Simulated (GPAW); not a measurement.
# O K ELNES/XANES of Zn2P2O7 (C2/m) from DFT, part 3 of 5

How do site, polarisation and core hole shape the O K edge of Zn2P2O7 (C2/m)?

GPAW 26.7.0; X-ray absorption from dipole matrix elements to empty bands, plane-wave PAW LDA.

So far. Step 4 (Spectrum without a core hole, O atom 6): Main maxima below 24 eV (height): 2.3 eV (0.24), 7.9 eV (3.04) and 14.8 eV (1.29). 

## Step 6: Spectrum with FCH, O atom 5

The holes are 6.5 Å apart. In GPAW the data set carries the hole's charge, so charge=0 means a charged cell and charge=-1 a neutral one. The excited electron is left out and a uniform background balances the charge. After the field has converged, empty bands are computed with the density fixed and the dipole matrix elements are summed.

File xas.py:

```python
import numpy as np
from ase import Atoms
from ase.parallel import parprint, paropen
from gpaw import GPAW, PW, FermiDirac, Mixer, MixerDif, setup_paths
from gpaw.test import gen
setup_paths.insert(0, '.')
gen('O', name='fch1s', xcname='LDA', corehole=(1, 0, 1), write_xml=True)
from gpaw.mpi import world
world.barrier()

atoms = Atoms('Zn4P4O14',
    cell=[[2.165976, -4.194315, 4.408351],
     [2.165976, 4.194315, 4.408351],
     [-6.65253, 0, 0]],
    scaled_positions=[[0.440655, 0.059345, 0.75],
     [0.940655, 0.559345, 0.25],
     [0.059345, 0.440655, 0.75],
     [0.559345, 0.940655, 0.25],
     [0.453538, 0.453538, 0.238989],
     [0.953538, 0.953538, 0.738989],
     [0.046462, 0.046462, 0.261011],
     [0.546462, 0.546462, 0.761011],
     [0.39361, 0.39361, 0.773724],
     [0.89361, 0.89361, 0.273724],
     [0, 0, 0],
     [0.5, 0.5, 0.5],
     [0.10639, 0.10639, 0.726276],
     [0.60639, 0.60639, 0.226276],
     [0.290608, 0.98647, 0.360411],
     [0.790608, 0.48647, 0.860411],
     [0.51353, 0.209392, 0.139589],
     [0.01353, 0.709392, 0.639589],
     [0.209392, 0.51353, 0.139589],
     [0.709392, 0.01353, 0.639589],
     [0.98647, 0.290608, 0.360411],
     [0.48647, 0.790608, 0.860411]],
    pbc=True)
atoms.calc = calc = GPAW(legacy_gpaw=True, mode=PW(500), xc='LDA', setups={8: 'fch1s'},
    kpts={'size': (3, 3, 3), 'gamma': True}, occupations=FermiDirac(0.02),
    charge=0, mixer=Mixer(0.1, 5, 50), maxiter=150,
    convergence={'density': 0.0001}, txt='scf.txt')
energy = atoms.get_potential_energy() + calc.get_reference_energy()
ef = calc.get_fermi_level()
out = dict(energy=energy, fermi=ef, forces=atoms.get_forces().tolist())
parprint(f'all-electron energy {energy:.4f} eV, Fermi level {ef:.4f} eV')
ev = np.array([[calc.get_eigenvalues(k, s) for k in range(len(calc.get_ibz_k_points()))] for s in range(calc.get_number_of_spins())])
out['homo'], out['lumo'], out['counts'] = ev[ev < ef].max(), ev[ev > ef].min(), sorted(set((ev < ef).sum((0, 2)).tolist()))
out['filled'] = (ev[:, 0] < ef).sum(1).tolist()

from ase.units import Ha
from gpaw.xas import dipole_matrix_elements
nb = int(calc.get_number_of_electrons() / 2) + 149
top, nb = nb, nb + 8 + nb // 12
nscf = calc.fixed_density(kpts={'size': (3, 3, 3), 'gamma': True}, nbands=nb,
    convergence={'bands': top, 'eigenstates': 1e-5}, maxiter=60, txt='nscf.txt')
cell = atoms.cell.array
ops = [cell.T @ U.T @ np.linalg.inv(cell.T) for U in nscf.wfs.kd.symmetry.op_scc]
filled = [76]  # bands filled in the ground state, by spin
E = np.arange(-6, 34, 0.1)
fwhm = np.interp(E, [4, 25], [0.9, 3.5])
Y, X, zero, highest = 0, 0, 1e9, 1e9
for spin in range(nscf.get_number_of_spins()):
    wfs = nscf.wfs
    A = dipole_matrix_elements(wfs.setups[8])
    eps = np.zeros((wfs.kd.nibzkpts, nb))
    d = np.zeros((3, A.shape[1], wfs.kd.nibzkpts, nb), complex)
    for kpt in wfs.kpt_u:
        if kpt.s == spin and 8 in kpt.P_ani:
            eps[kpt.k] = kpt.eps_n * Ha
            d[:, :, kpt.k] = (kpt.weight * wfs.nspins / 2) ** 0.5 * np.inner(A, kpt.P_ani[8])
    world.sum(eps)
    world.sum(d)
    T = np.einsum('amkn,bmkn->abkn', d, d.conj()).real
    T = sum(np.einsum('ai,ijkn,bj->abkn', R, T, R) for R in ops) / len(ops)
    empty = np.ones_like(eps, bool) & (np.arange(nb) >= filled[spin])
    zero, highest = min(zero, eps[empty].min()), min(highest, eps[:, top - 1].min())
    lines = [(eps, T, empty)] if spin == 0 else lines + [(eps, T, empty)]
for eps, T, empty in lines:
    f = np.einsum('aakn->akn', T).reshape(3, -1)
    x = eps.ravel() - zero
    w = np.interp(x, E, fwhm) / 2.35482
    g = np.exp(-0.5 * ((E[:, None] - x) / w) ** 2) / (w * (2 * np.pi) ** 0.5)
    Y = Y + (f * empty.ravel()) @ g.T
    X = X + (f * ~empty.ravel()) @ g.T
out.update(E=E.round(2).tolist(), xas=Y.tolist(), xes=X.tolist(), zero=zero, valid=highest - zero, nk=len(eps), nb=nb)
for i in range(0, len(E), 10):
    parprint(f'{E[i]:7.2f}', *(f'{v:10.3e}' for v in Y[:, i]))
import json
with paropen('out.json', 'w') as f:
    json.dump(out, f)
```

Launch:

```sh
> OMP_NUM_THREADS=1 mpirun -n 4 gpaw python xas.py
```

Numbers of over 12 decimals in the logs are rounded to 6 here.

Log:

```text
Input parameters:
  convergence: {density: 0.0001}
  kpts: {gamma: True,
         size: (3, 3, 3)}
  maxiter: 150
  mixer: {backend: pulay,
          beta: 0.1,
          method: separate,
          nmaxold: 5,
          weight: 50}
  mode: {ecut: 500.0,
         name: pw}
  occupations: {fixmagmom: False,
                name: fermi-dirac,
                width: 0.02}
  setups: {8: fch1s}

Initialize ...

[... PAW data sets ...]

Reference energy: -260082.076276  # eV

Spin-paired calculation

[... convergence settings ...]
Symmetries present (total): 2
  [... symmetry matrices ...]

27 k-points: 3 x 3 x 3 Monkhorst-Pack grid
10 k-points in the irreducible part of the Brillouin zone
       k-points in crystal coordinates                weights
   0:     0.00000000    0.00000000    0.00000000          1/27
   1:     0.00000000    0.00000000    0.33333333          2/27
   2:     0.33333333   -0.33333333    0.00000000          2/27
   3:     0.33333333   -0.33333333    0.33333333          4/27
   4:     0.33333333    0.00000000   -0.33333333          4/27
   5:     0.33333333    0.00000000    0.00000000          4/27
   6:     0.33333333    0.00000000    0.33333333          4/27
   7:     0.33333333    0.33333333   -0.33333333          2/27
   8:     0.33333333    0.33333333    0.00000000          2/27
   9:     0.33333333    0.33333333    0.33333333          2/27

Wave functions: Plane wave expansion
  Cutoff energy: 500.000 eV
  Number of coefficients (min, max): 6239, 6259
  Pulay-stress correction: 0.000000 eV/Ang^3 (de/decut=0.000000)
  Using FFTW library
  Wavefunction extrapolation:
    Improved wavefunction reuse through dual PAW basis

Occupation numbers: Fermi-Dirac:
  width: 0.0200  # eV

Eigensolver
   Davidson(niter=2)

Densities:
  Coarse grid: 35*35*35 grid
  Fine grid: 70*70*70 grid
  Total Charge: 1.000000

Density mixing:
  Method: separate
  Backend: pulay
  Linear mixing parameter: 0.1
  old densities: 5
  Width of damping distribution: 1.1
  Damping of long wavelength oscillations: 50

[... Hamiltonian set-up ...]
Number of atoms: 22
Number of atomic orbitals: 108
Number of bands in calculation: 96
Number of valence electrons: 152
Bands to converge: occupied

... initialized

Initializing position-dependent things.

Density initialized from atomic densities
Creating initial wave functions:
  96 bands from LCAO basis set

                  P
                         O
                       O Zn
             O
                       Zn
            OP O O
           O       O PO
           Zn
                     O
         ZnO
                P
                    O

Atomic positions and initial magnetic moments

Positions:
   0 Zn    -3.906409   -1.599334    2.204175    ( 0.0000,  0.0000,  0.0000)
   1 Zn     1.585832   -1.599334    6.612526    ( 0.0000,  0.0000,  0.0000)
   2 Zn    -3.906409    1.599334    2.204175    ( 0.0000,  0.0000,  0.0000)
   3 Zn     1.585832    1.599334    6.612526    ( 0.0000,  0.0000,  0.0000)
   4 P      0.374823    0.000000    3.998709    ( 0.0000,  0.0000,  0.0000)
   5 P     -0.785466   -0.000000    8.407060    ( 0.0000,  0.0000,  0.0000)
   6 P     -1.535112    0.000000    0.409642    ( 0.0000,  0.0000,  0.0000)
[...]
19 O     -2.689053   -2.918664    3.186894    ( 0.0000,  0.0000,  0.0000)
  20 O      0.368475   -2.918664    5.629808    ( 0.0000,  0.0000,  0.0000)
  21 O     -2.957790    1.275651    5.629808    ( 0.0000,  0.0000,  0.0000)

Unit cell:
           periodic     x           y           z      points  spacing
  1. axis:    yes    2.165976   -4.194315    4.408351    35     0.1736
  2. axis:    yes    2.165976    4.194315    4.408351    35     0.1736
  3. axis:    yes   -6.652530    0.000000    0.000000    35     0.1706

  Lengths:   6.458892   6.458892   6.652530
  Angles:  109.593695 109.593695  80.990669

Effective grid spacing dv^(1/3) = 0.1790

iter:   1  -193.143935
iter:   2  -184.864530   -0.41  -0.88
iter:   3  -173.956752   -0.40  -0.98
iter:   4  -174.035620   -1.20  -1.34
iter:   5  -173.752958   -1.84  -1.51
iter:   6  -173.645306   -2.91  -2.08
iter:   7  -173.613214   -2.98  -2.28
iter:   8  -173.612763c  -3.81  -2.67
iter:   9  -173.608600c  -3.93  -2.79
iter:  10  -173.608246c  -5.10  -3.17
iter:  11  -173.608101c  -5.49  -3.32
iter:  12  -173.608053c  -5.39  -3.47
iter:  13  -173.608007c  -5.85  -3.60
iter:  14  -173.608001c  -6.39  -3.75
iter:  15  -173.608008c  -6.74  -3.77
iter:  16  -173.608002c  -6.64  -3.87
iter:  17  -173.608001c  -7.88c -4.46c

Converged after 17 iterations.

Dipole moment: (-0.888154, 0.000000, -0.127561) |e|*Ang

Energy contributions relative to reference atoms: (reference = -260082.076276)

Kinetic:       +110.017290
Potential:     -107.124505
External:        +0.000000
XC:            -176.313927
Entropy (-ST):   -0.000000
Local:           -0.186859
SIC:             +0.000000
--------------------------
Free energy:   -173.608001
Extrapolated:  -173.608001

Showing only first 2 kpts
 Kpt  Band  Eigenvalues  Occupancy
  0    74      2.90797    2.00000
  0    75      3.00473    2.00000
  0    76      6.36353    0.00000
  0    77      8.24535    0.00000

  1    74      2.89174    2.00000
  1    75      3.06491    2.00000
  1    76      6.98145    0.00000
[...]
Fermi level: 3.92508

Gap: 3.216 eV
Transition (v -> c):
  (s=0, k=9, n=75, [0.33, 0.33, 0.33]) -> (s=0, k=0, n=76, [0.00, 0.00, 0.00])
Direct/indirect transitions are different
Direct gap: 3.359 eV
Transition at: (s=0, k=0, n=75, [0.00, 0.00, 0.00])

Forces in eV/Ang:
  0 Zn   -0.25675   -1.28792   -1.30142
  1 Zn   -0.16348    0.09180    0.14352
  2 Zn   -0.25675    1.28792   -1.30142
  3 Zn   -0.16348   -0.09180    0.14352
  4 P     0.25258    0.00000   -0.21329
  5 P    -0.73605    0.00000    0.09184
  6 P     0.20277    0.00000   -0.40818
[...]
19 O    -0.23824    0.82728   -0.43252
 20 O    -0.17492    0.45368    0.68291
 21 O    -0.29732   -0.64904   -1.21147
Scalar-relativistic atomic LDA calculation for O (Oxygen, Z=8)
Core hole in 1s state (1s occupation: 1.0)
300 radial gridpoints.
|------------------------------------------------|
|------------------------------------------------|
[... the atom generator's iteration count ...]

Energy contributions:
-------------------------
Kinetic:      +54.046737
XC:            -5.876031
Potential:   -102.458324
-------------------------
Total:        -54.287618

state      eigenvalue         ekin         rmax
-----------------------------------------------
1s^1.0 :   -21.731873    30.611423        0.127
2s^2.0 :    -1.594915     4.066245        0.801
2p^4.0 :    -1.067100     3.825706        0.682
-----------------------------------------------
(units: Bohr and Hartree)

Generating PAW setup
Kinetic energy of the core from tauc = 30.636371
Cutoffs:
rc(s)=1.300
rc(p)=1.130
rc(d)=1.170
rc(vbar)=1.300
rc(comp)=1.260
rc(nct)=1.300

Kinetic energy of the core states: 30.611423
Charge: 1.0
Core electrons: 1.0
Valence electrons: 6.0
Pseudo-core charge: 0.000198
Shape function alpha=6.299
Pseudo-electron charge 5.280306
state    eigenvalue         norm
--------------------------------
2s(2) :    -1.594915     1.065643
*s    :    -0.594915
2p(4) :    -1.067100     0.787205
*p    :    -0.067100
*d    :     0.000000
--------------------------------

Diagonalizing with gridspacing h=0.050

state   all-electron     PAW
-------------------------------
2s:      -1.594915    -1.596334
2p:      -1.067100    -1.073375
*d:                   -0.060686
*f:                   -0.013559
-------------------------------
all-electron energy -260255.6843 eV, Fermi level 3.9251 eV
[...]
31.00  5.413e-05  5.637e-05  5.731e-05
  32.00  4.999e-05  5.488e-05  5.618e-05
  33.00  4.738e-05  5.280e-05  5.312e-05
```

The job ended after 3.8 min (4 MPI ranks of Arm Neoverse V1, shared host; peak memory 0.42 GiB; 15 min of CPU time).

The O K spectrum, O atom 5, full core hole (charged cell) (energy from the lowest empty level; intensity scaled to a mean of 1 over the first 20 eV; polarised curves are means over the symmetry-equivalent atoms):

```tsv
E (eV)	isotropic	ε ∥ x	ε ∥ y	ε ∥ z
-2.0	0.00	0.00	0.00	0.00
-1.0	0.00	0.00	0.00	0.00
0.0	0.01	0.00	0.01	0.02
1.0	0.30	0.06	0.30	0.54
2.0	1.02	0.17	1.53	1.37
3.0	1.87	1.56	1.11	2.95
4.0	2.58	2.19	1.91	3.65
5.0	2.29	2.08	2.66	2.14
6.0	1.56	1.46	1.56	1.67
7.0	1.39	1.30	1.44	1.42
8.0	1.45	1.15	1.41	1.80
9.0	1.23	1.00	1.22	1.48
10.0	0.96	1.17	0.87	0.84
11.0	0.73	1.03	0.70	0.46
12.0	0.65	0.79	0.77	0.38
13.0	0.55	0.63	0.62	0.39
14.0	0.52	0.67	0.49	0.41
15.0	0.47	0.62	0.41	0.37
16.0	0.43	0.54	0.36	0.39
17.0	0.48	0.58	0.34	0.52
18.0	0.53	0.62	0.30	0.67
19.0	0.57	0.62	0.29	0.80
20.0	0.61	0.62	0.33	0.88
21.0	0.64	0.62	0.39	0.90
22.0	0.65	0.61	0.45	0.91
23.0	0.68	0.61	0.51	0.92
24.0	0.74	0.65	0.61	0.97
25.0	0.84	0.70	0.76	1.05
26.0	0.92	0.75	0.93	1.09
27.0	0.96	0.79	1.04	1.04
28.0	0.94	0.83	1.04	0.94
29.0	0.88	0.84	0.96	0.85
30.0	0.84	0.83	0.86	0.83
31.0	0.80	0.78	0.81	0.82
```

Main maxima below 24 eV (height): 4.4 eV (2.89) and 7.9 eV (1.45). 

The hole costs E(hole) − E(ground) = 529.91 eV, and the lowest empty level of the hole cell on the spectrum's mesh lies at 6.36 eV, which puts the zero at 536.28 eV. One term is added: -8.83 eV, since the hole is spin-paired here and a spin-polarised one costs that much less in the free atom (computed apart). The photon energy is then 527.45 eV. The functional and the charged cell's background leave an error in such absolute values: in the free atom LDA prices this hole 4.1 eV below PBE (computed apart), and PBE is itself good to a few eV.

## Step 7: Spectrum with FCH, O atom 6

The holes are 6.5 Å apart. The excited electron is left out and a uniform background balances the charge. After the field has converged, empty bands are computed with the density fixed and the dipole matrix elements are summed.

xas.py, as its differences from that of step 6:

```diff
@@ -37,3 +37,3 @@
     pbc=True)
-atoms.calc = calc = GPAW(legacy_gpaw=True, mode=PW(500), xc='LDA', setups={8: 'fch1s'},
+atoms.calc = calc = GPAW(legacy_gpaw=True, mode=PW(500), xc='LDA', setups={10: 'fch1s'},
     kpts={'size': (3, 3, 3), 'gamma': True}, occupations=FermiDirac(0.02),
@@ -63,3 +63,3 @@
     wfs = nscf.wfs
-    A = dipole_matrix_elements(wfs.setups[8])
+    A = dipole_matrix_elements(wfs.setups[10])
     eps = np.zeros((wfs.kd.nibzkpts, nb))
@@ -67,5 +67,5 @@
     for kpt in wfs.kpt_u:
-        if kpt.s == spin and 8 in kpt.P_ani:
+        if kpt.s == spin and 10 in kpt.P_ani:
             eps[kpt.k] = kpt.eps_n * Ha
-            d[:, :, kpt.k] = (kpt.weight * wfs.nspins / 2) ** 0.5 * np.inner(A, kpt.P_ani[8])
+            d[:, :, kpt.k] = (kpt.weight * wfs.nspins / 2) ** 0.5 * np.inner(A, kpt.P_ani[10])
     world.sum(eps)
```

Log:

```text
Input parameters:
  convergence: {density: 0.0001}
  kpts: {gamma: True,
         size: (3, 3, 3)}
  maxiter: 150
  mixer: {backend: pulay,
          beta: 0.1,
          method: separate,
          nmaxold: 5,
          weight: 50}
  mode: {ecut: 500.0,
         name: pw}
  occupations: {fixmagmom: False,
                name: fermi-dirac,
                width: 0.02}
  setups: {10: fch1s}

Initialize ...

[...]
*p    :    -0.067100
*d    :     0.000000
--------------------------------

Diagonalizing with gridspacing h=0.050

state   all-electron     PAW
-------------------------------
2s:      -1.594915    -1.596334
2p:      -1.067100    -1.073375
*d:                   -0.060686
*f:                   -0.013559
-------------------------------
all-electron energy -260254.4195 eV, Fermi level 3.8147 eV
[...]
32.00  3.644e-05  3.595e-05  3.980e-05
  33.00  3.289e-05  3.842e-05  4.024e-05
[key lines of the parts left out:]
Converged after 20 iterations.
Dipole moment: (-0.000000, 0.000000, -0.000000) |e|*Ang
Free energy:   -172.343245
Fermi level: 3.81474
```

Run time: 3.7 min. Hardware: 4 MPI ranks; peak memory 0.42 GiB; 15 min of CPU time.

The O K spectrum, O atom 6, full core hole (charged cell) (energy from the lowest empty level; intensity scaled to a mean of 1 over the first 20 eV; polarised curves are means over the symmetry-equivalent atoms):

```tsv
E (eV)	isotropic	ε ∥ x	ε ∥ y	ε ∥ z
-2.0	0.00	0.00	0.00	0.00
-1.5	0.00	0.00	0.00	0.00
-1.0	0.00	0.00	0.00	0.00
-0.5	0.00	0.00	0.00	0.00
0.0	0.00	0.01	0.00	0.00
0.5	0.04	0.09	0.01	0.02
1.0	0.11	0.27	0.02	0.04
1.5	0.18	0.37	0.07	0.10
2.0	0.33	0.43	0.31	0.25
2.5	0.53	0.63	0.69	0.28
3.0	0.56	0.79	0.65	0.26
3.5	1.06	1.72	0.60	0.85
4.0	2.51	4.03	1.21	2.28
4.5	3.62	5.59	2.07	3.19
5.0	4.25	6.50	2.77	3.47
5.5	4.15	7.13	2.68	2.63
6.0	3.26	5.38	2.55	1.85
6.5	2.15	2.90	2.06	1.49
7.0	1.16	1.30	1.08	1.09
7.5	0.67	0.72	0.55	0.74
8.0	0.58	0.60	0.50	0.62
8.5	0.54	0.55	0.53	0.54
9.0	0.49	0.48	0.52	0.47
9.5	0.48	0.40	0.51	0.53
10.0	0.53	0.36	0.56	0.67
10.5	0.61	0.37	0.68	0.77
11.0	0.68	0.44	0.85	0.74
11.5	0.72	0.52	1.01	0.64
12.0	0.76	0.62	1.10	0.57
12.5	0.81	0.69	1.13	0.61
13.0	0.87	0.74	1.13	0.74
13.5	0.94	0.77	1.13	0.91
14.0	0.96	0.77	1.07	1.04
14.5	0.91	0.71	0.94	1.08
15.0	0.80	0.61	0.76	1.02
15.5	0.67	0.52	0.60	0.90
16.0	0.57	0.47	0.47	0.79
16.5	0.51	0.46	0.38	0.69
17.0	0.47	0.49	0.31	0.60
17.5	0.43	0.52	0.26	0.52
18.0	0.41	0.56	0.23	0.44
18.5	0.41	0.63	0.22	0.38
19.0	0.43	0.72	0.22	0.34
19.5	0.46	0.82	0.24	0.31
20.0	0.49	0.91	0.25	0.30
20.5	0.51	0.96	0.28	0.30
21.0	0.53	0.97	0.30	0.33
21.5	0.55	0.96	0.32	0.36
22.0	0.56	0.93	0.35	0.40
22.5	0.58	0.91	0.38	0.46
23.0	0.62	0.90	0.43	0.52
23.5	0.67	0.93	0.48	0.59
24.0	0.73	0.99	0.54	0.66
24.5	0.81	1.09	0.61	0.72
25.0	0.88	1.20	0.69	0.76
25.5	0.95	1.31	0.76	0.79
26.0	1.01	1.41	0.83	0.79
26.5	1.03	1.46	0.87	0.77
27.0	1.03	1.47	0.88	0.74
27.5	0.99	1.41	0.86	0.70
28.0	0.93	1.31	0.82	0.65
28.5	0.85	1.18	0.76	0.61
29.0	0.77	1.04	0.69	0.57
29.5	0.69	0.91	0.62	0.54
30.0	0.63	0.78	0.57	0.53
30.5	0.57	0.68	0.52	0.52
31.0	0.54	0.60	0.50	0.52
31.5	0.52	0.54	0.49	0.53
```

Main maxima below 24 eV (height): 5.2 eV (4.33) and 13.9 eV (0.96). 

The hole costs E(hole) − E(ground) = 531.18 eV, and the lowest empty level of the hole cell on the spectrum's mesh lies at 6.46 eV, which puts the zero at 537.64 eV. With the free-atom term of -8.83 eV for this edge, the photon energy is 528.81 eV.

[end of part 3 of 5]

[Banner, clock and machine lines of the logs are left out without a mark of their own.]

[Logs are printed without paths, hosts, clocks, repeated set-up lines and the standing remarks that a program may print on its own settings, such as how far it seeks lower states.]

[Hosts, paths, dates, database ids (printed as entryN), source tags and the programs' standing remarks are cut or masked in the printed files.]

[Lists of maxima count a maximum above −3 eV only where it reaches 4 % of the highest in the window and stands out from its surroundings by 2 % of it (1.5 % where it reaches 55 %); shoulders and weaker maxima are passed over, and of the rest the first, up to two pre-edge ones and the few strongest are named.]
